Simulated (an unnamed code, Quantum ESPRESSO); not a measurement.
# F-AlN-H chair, 1 layer: response to a perpendicular field, part 2 of 6

Wanted: polarisability and gap of F-AlN-H chair, 1 layer against a perpendicular field.

Quantum ESPRESSO 7.5; plane-wave DFT, PBEsol, GBRV ultrasoft pseudopotentials; geometry and cross-check by the unnamed code with PAW datasets.

So far: Starting point; Geometry from the unnamed code.

### Step 3. SCF with pw.x: no field

The zero-field run is the reference. tefield and dipfield are on already, so that all runs share k-points and boundary.

Level of this step: plane-wave DFT, PBEsol, GBRV ultrasoft pseudopotentials (Quantum ESPRESSO 7.5).

File f0.in:

```
&control
  prefix = 'f0'
  outdir = './out'
  pseudo_dir = './pseudo'
  calculation = 'scf'
  tprnfor = .true.
  tefield = .true.
  dipfield = .true.
/
&system
  ibrav = 0
  nat = 4
  ntyp = 4
  ecutwfc = 40
  ecutrho = 200
  occupations = 'smearing'
  smearing = 'fd'
  degauss = 0.004
  edir = 3
  emaxpos = 0.97
  eopreg = 0.04
  eamp = 0.0
/
&electrons
  conv_thr = 1e-09
  mixing_beta = 0.4
  electron_maxstep = 120
  mixing_mode = 'plain'
/
ATOMIC_SPECIES
  H   1.0080  h_pbesol_v1.4.uspp.F.UPF
  N   14.0070  n_pbesol_v1.2.uspp.F.UPF
  Al  26.9815  al_pbesol_v1.uspp.F.UPF
  F   18.9984  f_pbesol_v1.4.uspp.F.UPF
CELL_PARAMETERS angstrom
  3.16657007077170 -0.00000000000000 0.00000000000000
  -1.58328503538585 2.74233012415178 -0.00000000000000
  0.00000000000000 0.00000000000000 20.44000000000000
ATOMIC_POSITIONS crystal
  H   0.666666666667 0.333333333333 0.416907017355
  N   0.666666666667 0.333333333333 0.467180453805
  Al  0.333333333333 0.666666666667 0.499393160506
  F   0.333333333333 0.666666666667 0.579337372334
K_POINTS automatic
  12 12 1 0 0 0
```

Launch:

```console
> OMP_NUM_THREADS=1 mpirun -n 2 pw.x -nk 2 -in f0.in > f0.out
```

Output:

```text
Program PWSCF v.7.5 starts
[citation notice left out]

     Parallel version (MPI & OpenMP), running on       2 processor cores
     Number of MPI processes:                 2
     Threads/MPI process:                     1

     MPI processes distributed on     1 nodes
[...]
Current dimensions of program PWSCF are:
     Max number of different atomic species (ntypx) = 10
     Max number of k-points (npk) =  40000
     Max angular momentum in pseudopotentials (lmaxx) =  4
     Presently no symmetry can be used with electric field

     K-points division:     npool     =       2
     Subspace diagonalization in iterative solution of the eigenvalue problem:
     a serial algorithm will be used

     G-vector sticks info
     --------------------
     sticks:   dense  smooth     PW     G-vecs:    dense   smooth      PW
     Sum         499     385    127                57359    40727    7969

     Using Slab Decomposition

     bravais-lattice index     =            0
     lattice parameter (alat)  =       5.9840  a.u.
     unit-cell volume          =    1197.8056 (a.u.)^3
     number of atoms/cell      =            4
     number of atomic types    =            4
     number of electrons       =        16.00
     number of Kohn-Sham states=           12
     kinetic-energy cutoff     =      40.0000  Ry
     charge density cutoff     =     200.0000  Ry
     scf convergence threshold =      1.0E-09
     mixing beta               =       0.4000
     number of iterations used =            8  plain     mixing
     Exchange-correlation= SLA  PW   PSX  PSC
                           (   1   4  10   8   0   0   0)

     celldm(1)=   5.983950  celldm(2)=   0.000000  celldm(3)=   0.000000
     celldm(4)=   0.000000  celldm(5)=   0.000000  celldm(6)=   0.000000

     crystal axes: (cart. coord. in units of alat)
               a(1) = (   1.000000  -0.000000   0.000000 )
               a(2) = (  -0.500000   0.866025  -0.000000 )
               a(3) = (   0.000000   0.000000   6.454934 )

     reciprocal axes: (cart. coord. in units 2 pi/alat)
               b(1) = (  1.000000  0.577350 -0.000000 )
               b(2) = (  0.000000  1.154701 -0.000000 )
               b(3) = (  0.000000  0.000000  0.154920 )

     PseudoPot. # 1 for H  read from file:
     ./pseudo/h_pbesol_v1.4.uspp.F.UPF
     Pseudo is Ultrasoft, Zval =  1.0
     Generated by new atomic code, or converted to UPF format
     Using radial grid of  615 points,  2 beta functions with:
                l(1) =   0
                l(2) =   0
     Q(r) pseudized with  8 coefficients,  rinner =    0.700

     PseudoPot. # 2 for N  read from file:
     ./pseudo/n_pbesol_v1.2.uspp.F.UPF
     Pseudo is Ultrasoft + core correction, Zval =  5.0
     Generated by new atomic code, or converted to UPF format
     Using radial grid of  729 points,  4 beta functions with:
                l(1) =   0
                l(2) =   0
                l(3) =   1
                l(4) =   1
     Q(r) pseudized with  8 coefficients,  rinner =    0.900   0.900   0.900

     PseudoPot. # 3 for Al read from file:
     ./pseudo/al_pbesol_v1.uspp.F.UPF
     Pseudo is Ultrasoft + core correction, Zval =  3.0
     Generated by new atomic code, or converted to UPF format
     Using radial grid of  893 points,  3 beta functions with:
                l(1) =   0
                l(2) =   1
                l(3) =   2
     Q(r) pseudized with  8 coefficients,  rinner =    0.900   0.900   0.900
                                                       0.900   0.900

     PseudoPot. # 4 for F  read from file:
     ./pseudo/f_pbesol_v1.4.uspp.F.UPF
     Pseudo is Ultrasoft, Zval =  7.0
     Generated by new atomic code, or converted to UPF format
     Using radial grid of  799 points,  4 beta functions with:
                l(1) =   0
                l(2) =   0
                l(3) =   1
                l(4) =   1
     Q(r) pseudized with  8 coefficients,  rinner =    0.950   0.950   0.950

     atomic species   valence    mass     pseudopotential
     H                 1.00     1.00800     H ( 1.00)
     N                 5.00    14.00700     N ( 1.00)
     Al                3.00    26.98150     Al( 1.00)
     F                 7.00    18.99840     F ( 1.00)

     No symmetry found

   Cartesian axes

     site n.     atom                  positions (alat units)
         1        H      tau(   1) = (   0.5000000   0.2886751   2.6911072  )
         2        N      tau(   2) = (   0.5000000   0.2886751   3.0156189  )
         3        Al     tau(   3) = (  -0.0000000   0.5773503   3.2235498  )
         4        F      tau(   4) = (  -0.0000000   0.5773503   3.7395844  )

     number of k points=    74  Fermi-Dirac smearing, width (Ry)=  0.0040
                       cart. coord. in units 2pi/alat
        k(    1) = (   0.0000000   0.0000000   0.0000000), wk =   0.0138889
        k(    2) = (   0.0000000   0.0962250   0.0000000), wk =   0.0277778
        k(    3) = (   0.0000000   0.1924501   0.0000000), wk =   0.0277778
        k(    4) = (   0.0000000   0.2886751   0.0000000), wk =   0.0277778
        k(    5) = (   0.0000000   0.3849002   0.0000000), wk =   0.0277778
        k(    6) = (   0.0000000   0.4811252   0.0000000), wk =   0.0277778
        k(    7) = (   0.0000000  -0.5773503   0.0000000), wk =   0.0138889
        k(    8) = (   0.0833333   0.0481125   0.0000000), wk =   0.0277778
        k(    9) = (   0.0833333   0.1443376   0.0000000), wk =   0.0277778
        k(   10) = (   0.0833333   0.2405626   0.0000000), wk =   0.0277778
[...]
k(   74) = (  -0.5000000  -0.8660254   0.0000000), wk =   0.0138889

     Dense  grid:    57359 G-vectors     FFT dimensions: (  27,  27, 180)

     Smooth grid:    40727 G-vectors     FFT dimensions: (  25,  25, 160)

     Initial potential from superposition of free atoms

     starting charge      15.9976, renormalised to      16.0000

     negative rho (up, down):  2.255E-04 0.000E+00

     Adding external electric field

     Computed dipole along edir(3) :
        Dipole               -0.0019 Ry au,         -0.0047 Debye
        Dipole field         -0.0000 Ry au,

        Potential amp.        0.0014 Ry
        Total length         37.0810 bohr

     Starting wfcs are   13 randomized atomic wfcs

     Self-consistent Calculation

     iteration #  1     ecut=    40.00 Ry     beta= 0.40
     Davidson diagonalization with overlap
     ethr =  1.00E-02,  avg # of iterations =  4.3

     negative rho (up, down):  1.748E-04 0.000E+00

     Adding external electric field

     Computed dipole along edir(3) :
        Dipole               -0.6360 Ry au,         -1.6165 Debye
        Dipole field         -0.0067 Ry au,

        Potential amp.        0.4948 Ry
        Total length         37.0810 bohr

     total energy              =     -76.53309705 Ry
     estimated scf accuracy    <       0.86492369 Ry

     iteration #  2     ecut=    40.00 Ry     beta= 0.40
[...]
negative rho (up, down):  2.480E-04 0.000E+00

[...]
Dipole               -0.5531 Ry au,         -1.4060 Debye
[...]
total energy              =     -76.71838279 Ry
     estimated scf accuracy    <       0.05209997 Ry

     iteration #  3     ecut=    40.00 Ry     beta= 0.40
[...]
negative rho (up, down):  3.187E-04 0.000E+00

[...]
Dipole               -0.6561 Ry au,         -1.6676 Debye
[...]
total energy              =     -76.72050632 Ry
     estimated scf accuracy    <       0.01294308 Ry

     iteration #  4     ecut=    40.00 Ry     beta= 0.40
[...]
negative rho (up, down):  3.827E-04 0.000E+00

[...]
Dipole               -0.6742 Ry au,         -1.7136 Debye
[...]
total energy              =     -76.72075285 Ry
     estimated scf accuracy    <       0.00215071 Ry

     iteration #  5     ecut=    40.00 Ry     beta= 0.40
[...]
negative rho (up, down):  4.017E-04 0.000E+00

[...]
Dipole               -0.6662 Ry au,         -1.6933 Debye
[...]
total energy              =     -76.72084841 Ry
     estimated scf accuracy    <       0.00012472 Ry

     iteration #  6     ecut=    40.00 Ry     beta= 0.40
[...]
negative rho (up, down):  4.156E-04 0.000E+00

[...]
Dipole               -0.6644 Ry au,         -1.6886 Debye
[...]
total energy              =     -76.72086568 Ry
     estimated scf accuracy    <       0.00001179 Ry

     iteration #  7     ecut=    40.00 Ry     beta= 0.40
[...]
negative rho (up, down):  4.246E-04 0.000E+00

[...]
Dipole               -0.6647 Ry au,         -1.6894 Debye
[...]
total energy              =     -76.72086757 Ry
     estimated scf accuracy    <       0.00000825 Ry

     iteration #  8     ecut=    40.00 Ry     beta= 0.40
[...]
negative rho (up, down):  4.303E-04 0.000E+00

[...]
Dipole               -0.6658 Ry au,         -1.6922 Debye
[...]
total energy              =     -76.72086782 Ry
     estimated scf accuracy    <       0.00000092 Ry

     iteration #  9     ecut=    40.00 Ry     beta= 0.40
[...]
negative rho (up, down):  4.336E-04 0.000E+00

[...]
Dipole               -0.6656 Ry au,         -1.6918 Debye
[...]
total energy              =     -76.72086818 Ry
     estimated scf accuracy    <       0.00000038 Ry

     iteration # 10     ecut=    40.00 Ry     beta= 0.40
[...]
negative rho (up, down):  4.355E-04 0.000E+00

[...]
Dipole               -0.6654 Ry au,         -1.6914 Debye
[...]
total energy              =     -76.72086821 Ry
     estimated scf accuracy    <       0.00000003 Ry

     iteration # 11     ecut=    40.00 Ry     beta= 0.40
[...]
negative rho (up, down):  4.385E-04 0.000E+00

[...]
Dipole               -0.6654 Ry au,         -1.6912 Debye
[...]
End of self-consistent calculation

          k = 0.0000 0.0000 0.0000 (  5057 PWs)   bands (ev):

   -25.1906 -20.1942 -11.0689  -7.0955  -5.9121  -5.9121  -5.4360  -5.4360
    -2.3355  -1.1000   0.1322   1.3967

          k = 0.0000 0.0962 0.0000 (  5059 PWs)   bands (ev):

   -25.1789 -20.1398 -11.0214  -7.1237  -6.2181  -5.9850  -5.5559  -5.4417
    -2.1547  -0.9364   0.3580   1.5904

          k = 0.0000 0.1925 0.0000 (  5091 PWs)   bands (ev):

   -25.1468 -19.9856 -10.8872  -7.3975  -6.7680  -6.1682  -5.7966  -5.4668
    -1.7073  -0.4911   0.9090   2.0445

          k = 0.0000 0.2887 0.0000 (  5098 PWs)   bands (ev):

   -25.1026 -19.7603 -10.6922  -8.2133  -6.9108  -6.3938  -6.0724  -5.5116
    -1.0666   0.1939   1.5511   2.1855

          k = 0.0000 0.3849 0.0000 (  5094 PWs)   bands (ev):

   -25.0582 -19.5148 -10.4749  -9.0526  -6.9380  -6.5999  -6.3191  -5.5616
    -0.2689   1.0767   1.6454   2.7381

          k = 0.0000 0.4811 0.0000 (  5102 PWs)   bands (ev):

   -25.0254 -19.3193 -10.2698  -9.6788  -6.9506  -6.7413  -6.4867  -5.5998
     0.4892   1.4566   2.3665   3.2386

[...]
the Fermi energy is    -3.8449 ev

!    total energy              =     -76.72086821 Ry
     estimated scf accuracy    <          7.5E-10 Ry
     smearing contrib. (-TS)   =      -0.00000000 Ry
     internal energy E=F+TS    =     -76.72086821 Ry

     The total energy is F=E-TS. E is the sum of the following terms:
     one-electron contribution =    -454.65076623 Ry
     hartree contribution      =     231.60063610 Ry
     xc contribution           =     -19.60259546 Ry
     ewald contribution        =     165.92721254 Ry
     electric field correction =       0.00464483 Ry

     convergence has been achieved in  11 iterations

     negative rho (up, down):  4.385E-04 0.000E+00

     Forces acting on atoms (cartesian axes, Ry/au):

     atom    1 type  1   force =     0.00000000    0.00000000   -0.01332363
     atom    2 type  2   force =    -0.00000000   -0.00000001    0.01627838
     atom    3 type  3   force =    -0.00000000    0.00000000   -0.00256162
     atom    4 type  4   force =     0.00000000    0.00000000   -0.00039314

     Total force =     0.021195     Total SCF correction =     0.000111

[...]
=------------------------------------------------------------------------------=
   JOB DONE.
=------------------------------------------------------------------------------=
[key lines of the parts left out:]
Dipole field         -0.0070 Ry au,
```

Hardware: 2 MPI ranks of Arm Neoverse V1, shared host.

This step gave:

```
free energy                          : -1043.8406 eV
Fermi energy                         : -3.845 eV
dipole along the normal              : -0.3521 e·Å
valence top, on the run's zero       : -5.436 eV
conduction bottom, on the run's zero : -2.336 eV
gap by band count                    : 3.100 eV
```

The run needed 11 iterations to bring the estimated error under 1e-09 Ry; the largest force on any atom, held or free, is 0.42 eV/Å.

### Step 4. Electrostatic potential

The vacuum level is read from the electrostatic potential (plot_num = 11), averaged over planes.

File f0.pot.in:

```
&inputpp
  prefix = 'f0'
  outdir = './out'
  filplot = 'f0.pot.dat'
  plot_num = 11
/
```

Launch:

```console
> OMP_NUM_THREADS=1 mpirun -n 2 pp.x -in f0.pot.in > f0.pot.out
```

This step gave:

| Property | Result |
| --- | --- |
| slope of the potential above | 3.58e-6 eV/Å |
| upper vacuum line continued to the top atoms, over the valence top | 11.44 eV |
| slope of the potential below | -1.98e-5 eV/Å |
| lower vacuum line continued to the bottom atoms, over the valence top | 4.106 eV |
| vacuum level at the upper face over the valence top of the mesh | 11.44 eV |
| vacuum level at the lower face over the valence top of the mesh | 4.106 eV |

The vacuum is flat to 0.1 meV/Å, so its level is well defined. Inside the slab the curve depends on the local part of the pseudopotentials; only the vacuum level has a meaning of its own.

(Continued in part 3 of 6.)

[Logs are printed without paths, hosts, clocks, repeated set-up lines and the standing remarks that a program may print on its own settings, such as how far it seeks lower states.]

[Hosts, paths, dates, database ids (printed as entryN), source tags and the programs' standing remarks are cut or masked in the printed files.]

[Maps of the electrostatic potential energy from the unnamed code leave out the sawtooth potential of an applied field or a dipole correction, so their vacuum need not be flat; planar profiles and work functions include it.]
